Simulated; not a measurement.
# Dielectric response of BaO (110) films, part 5 of 5

Wanted: ε of rocksalt BaO (110) by finite fields on slabs, and the band edges against the vacuum where run.

Plane-wave DFT, PBE, built-in PAW (the session's first sound run).

So far. Step 26 (The bulk crystal): The gap is 2.04 eV. Step 27 (Band edges against the vacuum, levels PBE): The program warns that the averaged potential varies by 0.35 eV in the slab's middle, which these edges carry as an error.

## 28. The bulk with HSE06, k-mesh 6×6×6

This step: plane-wave DFT, HSE06, built-in PAW.

System of this step: rocksalt BaO. Symmetry: Fm-3m, No. 225, cubic system. The conventional cell has a = 5.540 Å, b = 5.540 Å, c = 5.540 Å, α = 90.00°, β = 90.00°, γ = 90.00°. Nearest to Ba lie 6 O at 2.77 Å. O has 6 Ba at 2.77 Å nearest. Farther neighbours and most contacts between anions are not listed.

A hybrid functional removes part of the gap error, and is affordable in the small bulk cell.

input.yaml

```yaml
crystal:
  lattice:
    - [0.0, 2.77, 2.77]
    - [2.77, 0.0, 2.77]
    - [2.77, 2.77, 0.0]
  atoms:
    - { symbol: Ba, position: [0.0, 0.0, 0.0] }
    - { symbol: O, position: [0.5, 0.5, 0.5] }
kpoints:
  mp_grid: { grid: [6, 6, 6] }
hamiltonian:
  xc: hse06
scf:
  occupations: { method: fixed }
  convergence: { dr2_threshold: 1.0e-08 }
output:
  eigenvalues: true
checkpoint:
  write: bulk-hse.run
  compress: false
  write_wavefunctions: false
```

On the command line:

```bash
$ dft run input.yaml --threads 8 --pin off --max-ram 12288MiB --backend cpu --events-out ev --progress --plain --runs-dir out
```

Numbers of over 12 decimals in the logs are rounded to 6 here.

The program printed:

```text
[...]
davidson cushion auto → on  (no smearing: the cushion is to keep the highest requested band from converging to the state above it; pin scf.eigensolver.cushion to override)
Crystal: 2 atoms, lattice volume = 42.508 Å³
Basis set: ecut = 420 eV, 869 PW (Γ)
Bands: 12, of which v1, the nominal top of the filled ones, is band 8 counted from 1 (7 counted from 0)
Symmetry: 48 space group operations
[...]
k-points: 16 of 216
[...]
SCF iter   1: F=—  HF=-6519.542286 eV  |F-HF|=—  |Δ(HF+E_count)|=         —  Δρ=1.02e-3  dr2=4.38e-4  ethr=1.77e-3  ⟨swp⟩=12.2  Hψ=1292  notcnv=0
[...]
SCF iter   3: F=-6519.543238 eV  HF=-6519.543188 eV  |F-HF|=5.03e-5  |Δ(HF+E_count)|=   5.28e-5  Δρ=2.65e-4  dr2=1.93e-5  ethr=1.06e-7  ⟨swp⟩=5.5  Hψ=1264  notcnv=0  defer=12
SCF 1 stopped early in 3 iterations: F = -6519.543238 eV  dr2 = 1.93e-5
[...]
Exchange kernel: α = 0.2500, screened, ω = 0.2079 Å⁻¹, Wigner–Seitz truncation, v(0) = 1046.5297 eV·Å³, q-mesh 6×6×6, nearest image of the exchange supercell L = 23.50 Å, pair-density grid 18×18×18, without the augmentation charges, whose exchange is taken in its separable form by FFT convolution over the k-point mesh (sized by the pseudopotential files, 24×24×24 at the most), smooth part of the exact exchange by density-matrix convolution
Frozen-core exchange: fock
SCF iter   1: F=—  HF=-6524.122601 eV  |F-HF|=—  |Δ(HF+E_count)|=         —  Δρ=8.18e-3  dr2=5.48e-2  ethr=1.20e-6  ⟨swp⟩=11.2  Hψ=1351  notcnv=0
[...]
SCF iter   6: F=-6524.112694 eV  HF=-6524.112695 eV  |F-HF|=3.57e-7  |Δ(HF+E_count)|=   4.32e-5  Δρ=7.28e-5  dr2=1.52e-6  ethr=4.37e-8  ⟨swp⟩=5.4  Hψ=789  notcnv=0  defer=4
SCF 2 stopped early in 6 iterations: F = -6524.112694 eV  dr2 = 1.52e-6
[...]
hybrid outer 1: dexx = +6.183e-3 eV, tail = 1.30e-5 eV
[...]
Frozen-core exchange: fock
SCF iter   1: F=—  HF=-6524.112638 eV  |F-HF|=—  |Δ(HF+E_count)|=         —  Δρ=7.95e-5  dr2=2.43e-6  ethr=4.07e-7  ⟨swp⟩=4.9  Hψ=534  notcnv=0
[...]
SCF iter   2: F=—  HF=-6524.112638 eV  |F-HF|=—  |Δ(HF+E_count)|=   1.99e-7  Δρ=1.39e-5  dr2=4.37e-8  ethr=1.45e-10  ⟨swp⟩=5.1  Hψ=1367  notcnv=0  defer=1
eigensolver tolerance schedule calibrated: the retry pair's looser diagonalisation under-reported the residual by θ = 0.28 (0.14/decade); ethr = c·dr2/N_el runs at the constant in force after the calibration composes with the one it found (an armed cap, an earlier calibration), c = 5.0e-2
SCF iter   3: F=—  HF=-6524.112638 eV  |F-HF|=—  |Δ(HF+E_count)|=   1.45e-7  Δρ=6.91e-6  dr2=1.14e-8  ethr=1.02e-10  ⟨swp⟩=5.8  Hψ=802  notcnv=0  defer=6
SCF iter   4: F=-6524.112638 eV  HF=-6524.112638 eV  |F-HF|=2.41e-10  |Δ(HF+E_count)|=   5.16e-9  Δρ=1.56e-6  dr2=5.23e-10  ethr=3.46e-11  ⟨swp⟩=3.6  Hψ=596  notcnv=0  defer=2
SCF 3 converged in 4 iterations: F = -6524.112638 eV  dr2 = 5.23e-10
hybrid outer 2: dexx = +1.523e-7 eV, tail = 3.58e-9 eV, Δε = 1.60e-3 eV (about 3.72e-5 eV left of the loop's levels)
hybrid SCF converged: 2 outer / 10 inner (+3 warm-up), last move |dexx| = 1.52e-7 eV, tail = 3.58e-9 eV
[...]
Free energy (F): -6524.112638 eV
Frozen-core exchange: fock
[...]
Internal energy: -6524.112638 eV  (E = F + TS)
E sigma→0 (E₀):  -6524.112638 eV
Fermi energy:    7.633375 eV
[...]
--- Band table (eV; the first three rows and the last of 16) ---
  k-point 0: bands = [... 4 lower, -3.1053, 7.1393, 7.1393, 7.1393, 12.5622, 13.8001, 13.8001, 13.8001]
  k-point 1: bands = [... 4 lower, -3.1338, 6.6473, 6.8281, 6.8281, 13.3981, 13.7724, 14.2928, 14.2928]
  k-point 2: bands = [... 4 lower, -3.1892, 5.8876, 6.2857, 6.2857, 13.6207, 15.5347, 15.5347, 15.8808]
  k-point 15: bands = [... 4 lower, -3.3321, 6.4588, 7.3590, 7.5045, 12.2318, 15.1853, 15.8735, 18.7897]
```

Wall time 3.7 s (8 threads of Arm Neoverse V1, shared host); peak memory 1.4 GiB; 21 s of CPU time.

This step gave:

```
gap on the k-mesh : 3.315 eV
```

The gap is 3.31 eV.

## 29. Band edges against the vacuum, levels HSE06

This step: plane-wave DFT, PBE, built-in PAW; band edges against the vacuum, bulk levels by HSE06.

System of this step: BaO (110), 12 units. The cell holds 24 atoms: 12 Ba and 12 O. Its edges and angles: a = 3.917 Å, b = 5.540 Å, c = 39.546 Å, α = 90.0°, β = 90.0°, γ = 90.0°. It derives from BaO (rocksalt BaO). Vacuum lies along c.

The same line-up with the hybrid's levels.

align.yaml

```yaml
surface:
  bulk: { run: bulk.run, levels_from: { run: bulk-hse.run } }
  slab: { run: end12.run, axis: 3 }
  face: plus
  period: 1.95869
```

On the command line:

```bash
$ dft align-bands align.yaml -- --threads 8 --pin off
```

The program printed:

```text
plus face
ionisation energy 3.667 eV
electron affinity 0.352 eV
  bulk: levels by hse06 on the potential of pbe; from 18.79 to 20.75 Å its average varies by 0.3502 eV and climbs by -0.0000; the bulk's density to 1.75 % (its layers are strained against the bulk's: take a thicker slab or side, or run the bulk at their strain)
  vacuum: slopes by 0.0000 eV/Å; line-up 6.4849 eV
  of the bulk's run: of the levels' run: its band edges are its mesh's, and a band can turn off it. A run with kpoints.band_path: { path: [VBM, CBM], npoints: 1 } finds the zone's; its band edges are of a coarser mesh than the slab's or the interface's, whose density can shift them: a run under levels_from is taken as it is
[...]
```

Elapsed: 0.08 s, on 8 threads.

Numbers from this step:

| Item | Value |
| --- | --- |
| ionisation energy | 3.667 eV |
| electron affinity | 0.3522 eV |

Check by hand: ionisation energy less affinity, 3.67 − (0.35) = 3.31 eV, is the bulk gap at this level.

The program warns that the averaged potential varies by 0.35 eV in the slab's middle, which these edges carry as an error.

## 30. A changed input

This step: plane-wave DFT, PBE, built-in PAW.

System of this step: BaO (110), 5 units. The cell holds 10 atoms: 5 Ba and 5 O. Cell: a = 3.917 Å, b = 5.540 Å, c = 25.835 Å, α = 90.0°, β = 90.0°, γ = 90.0°. It derives from BaO (rocksalt BaO). Vacuum lies along c. The cell carries charge −1.

A run with a changed input: it repeats the earlier run at 0.05 V/Å, 5 units with total_charge to -1 and scf.mixing.preconditioner to local_kerker.

input.yaml

```yaml
crystal:
  lattice:
    - [3.91737157, 0.0, 0.0]
    - [0.0, 5.54, 0.0]
    - [0.0, 0.0, 25.8347431355]
  atoms:
    - { symbol: Ba, position: [0.5, 0.5, 0.3500243649] }
    - { symbol: O, position: [0.5, 0.0, 0.3574672427] }
    - { symbol: Ba, position: [0.0, 0.0, 0.4206558615] }
    - { symbol: O, position: [0.0, 0.5, 0.4161516178] }
    - { symbol: Ba, position: [0.5, 0.5, 0.5000000227] }
    - { symbol: O, position: [0.5, 0.0, 0.500000003] }
    - { symbol: Ba, position: [0.0, 0.0, 0.5793441362] }
    - { symbol: O, position: [0.0, 0.5, 0.5838483688] }
    - { symbol: Ba, position: [0.5, 0.5, 0.6499756306] }
    - { symbol: O, position: [0.5, 0.0, 0.6425327519] }
kpoints:
  mp_grid: { grid: [8, 6, 1] }
hamiltonian:
  xc: pbe
scf:
  occupations: { method: fixed }
  convergence: { dr2_threshold: 1.0e-10 }
  mixing: { preconditioner: local_kerker }
efield:
  axis: 3
  dipole_correction: true
  ramp_position: 0.97
  ramp_width: 0.06
  amplitude: 0.05
output:
  write_potential: true
  write_density: true
  volumetric_format: npy
total_charge: -1
```

On the command line:

```bash
$ dft run input.yaml --threads 8 --pin off --max-ram 12288MiB --backend cpu --events-out ev --progress --plain --runs-dir out
```

The program printed:

```text
Error: efield: with total_charge ≠ 0 without external_charges — the saw-weighted dipole of a charged cell depends on the ramp position (the isolated-slab reference a dipole correction restores does not exist for a charged slab), so the field energy is ill-defined under the jellium convention; neutralise the cell or drop the efield: block, which crystal.periodic lets a charged slab do
```

Wall time 0.02 s (8 threads); peak memory 0.032 GiB.

The program refused the input before any cycle.

The program's message: “Error: efield: with total_charge ≠ 0 without external_charges — the saw-weighted dipole of a charged cell depends on the ramp position (the isolated-slab reference a dipole correction restores does no …”

## 31. Varying the input

Another changed input: it repeats the earlier run at 0.05 V/Å, 5 units with kpoints.mp_grid.grid from [8, 6, 1] to [5, 4, 1], scf.initial_density.chi_scale to 0.1 and scf.mixing.preconditioner to kerker.

Edit input.yaml of step 30 so:

```diff
@@ -17,3 +17,3 @@
 kpoints:
-  mp_grid: { grid: [8, 6, 1] }
+  mp_grid: { grid: [5, 4, 1] }
 hamiltonian:
@@ -23,3 +23,4 @@
   convergence: { dr2_threshold: 1.0e-10 }
-  mixing: { preconditioner: local_kerker }
+  initial_density: { chi_scale: 0.1 }
+  mixing: { preconditioner: kerker }
 efield:
@@ -34,2 +35 @@
   volumetric_format: npy
-total_charge: -1
```

The program printed:

```text
[...]
Crystal: 10 atoms, lattice volume = 560.672 Å³
Basis set: ecut = 420 eV, 10997 PW (Γ)
Bands: 50, of which v1, the nominal top of the filled ones, is band 40 counted from 1 (39 counted from 0)
Symmetry: 4 space group operations
k-points: 9 of 20
[...]
SCF iter   1: F=—  HF=-32599.762110 eV  |F-HF|=—  |Δ(HF+E_count)|=         —  Δρ=5.54e-2  dr2=1.94e1  ethr=3.10e-3  p=0.000 e·Å  D=1.52e-7 V/Å  ΔV_dip=-0.00 eV  dr2_dipole=1.61e-2  V_vac-E_F(+/−)=7.06/5.88 eV  ⟨swp⟩=7.9  Hψ=2356  notcnv=0  defer=71
[...]
SCF iter  57: F=-32595.591149 eV  HF=-32595.591149 eV  |F-HF|=5.82e-11  |Δ(HF+E_count)|=  1.46e-11  Δρ=8.21e-8  dr2=6.12e-11  ethr=1.00e-12  p=0.052 e·Å  D=1.68e-2 V/Å  ΔV_dip=-0.43 eV  dr2_dipole=9.47e-12  V_vac-E_F(+/−)=2.98/2.23 eV  ⟨swp⟩=7.4  Hψ=1482  notcnv=0
SCF 1 converged in 57 iterations: F = -32595.591149 eV  dr2 = 6.12e-11
[...]
SCF converged after 57 iterations
[...]
an eigenvalue changed by more than its tolerance at an iteration that met the thresholds in force, so the SCF went on 2 times, its first undamped step at iteration 55: the last check found none over its tolerance
Free energy (F): -32595.591149 eV
[...]
Internal energy: -32595.591149 eV  (E = F + TS)
E sigma→0 (E₀):  -32595.591149 eV
Fermi energy:    1.785599 eV
Dipole field:    D = 0.016771 V/Å  (p = 0.051965 e·Å, saw-weighted, corrected)
Work function:   not extracted (applied field tilts the vacuum); planar V_es + V_field profile in the machine report
[...]
--- Band table (eV; the first three rows and the last of 9) ---
  k-point 0: bands = [... 36 lower, 1.3757, 1.4505, 1.5321, 1.7210, 3.1261, 3.3813, 3.5736, 4.3606, ... 6 higher]
  k-point 1: bands = [... 36 lower, 1.0015, 1.2662, 1.3615, 1.6717, 3.3797, 3.6189, 3.6902, 4.6253, ... 6 higher]
  k-point 2: bands = [... 36 lower, 0.7256, 1.2142, 1.2840, 1.6243, 3.7527, 3.8194, 3.9918, 4.8059, ... 6 higher]
  k-point 8: bands = [... 36 lower, 1.2446, 1.3092, 1.5716, 1.6445, 4.8098, 4.9599, 5.4132, 5.4872, ... 6 higher]
```

Run time: 17 s. Hardware: 8 threads; peak memory 1.3 GiB.

| quantity | this run | earlier run | difference |
| --- | --- | --- | --- |
| dipole along the normal (e·Å) | 0.05197 | 0.05202 | -5.5e-5 |
| gap on the k-mesh (eV) | 1.341 | 1.313 | 0.028 |

What moves beyond 0.01 in its unit (for the dipole 0.5 % and 5e-5 e·Å): gap on the k-mesh (+0.0277 eV).

The change shows in the results, which are not taken further.

## 32. Outcome

```json
{
 "electronic ε from the thickness series": "3.95",
 "static ε from the thickness series": "13.8",
 "local electronic ε, middle of 12 units": "3.93",
 "ionisation energy, levels by PBE": "2.72 eV",
 "electron affinity, levels by PBE": "0.677 eV",
 "ionisation energy, levels by HSE06": "3.67 eV",
 "electron affinity, levels by HSE06": "0.352 eV"
}
```

What this shows: The films give an electronic ε of 3.95 and a static ε of 13.8. The slope of the series and the field inside the thickest film give 3.95 and 3.93, in agreement. Ions raise ε from 3.95 to 13.8. The static value rests on two thicknesses alone. The field inside the thickest relaxed film gives 22.5 instead, so the static ε is not settled: the relaxed surfaces still change with thickness. HSE06 levels deepen the valence edge by 0.95 eV on the same PBE surface dipole. The alignment warns that the averaged potential still varies by 0.35 eV in the slab's middle, which the band edges carry as an error. The in-plane lattice constants are held at typed bulk values. Semilocal functionals tend to overestimate the electronic ε a little.

[Logs are printed without paths, hosts, clocks, repeated set-up lines and the standing remarks that a program may print on its own settings, such as how far it seeks lower states.]

[Hosts, paths, dates, database ids (printed as entryN), source tags and the programs' standing remarks are cut or masked in the printed files.]

[Maps of the electrostatic potential energy from the program leave out the sawtooth potential of an applied field or a dipole correction, so their vacuum need not be flat; planar profiles and work functions include it.]
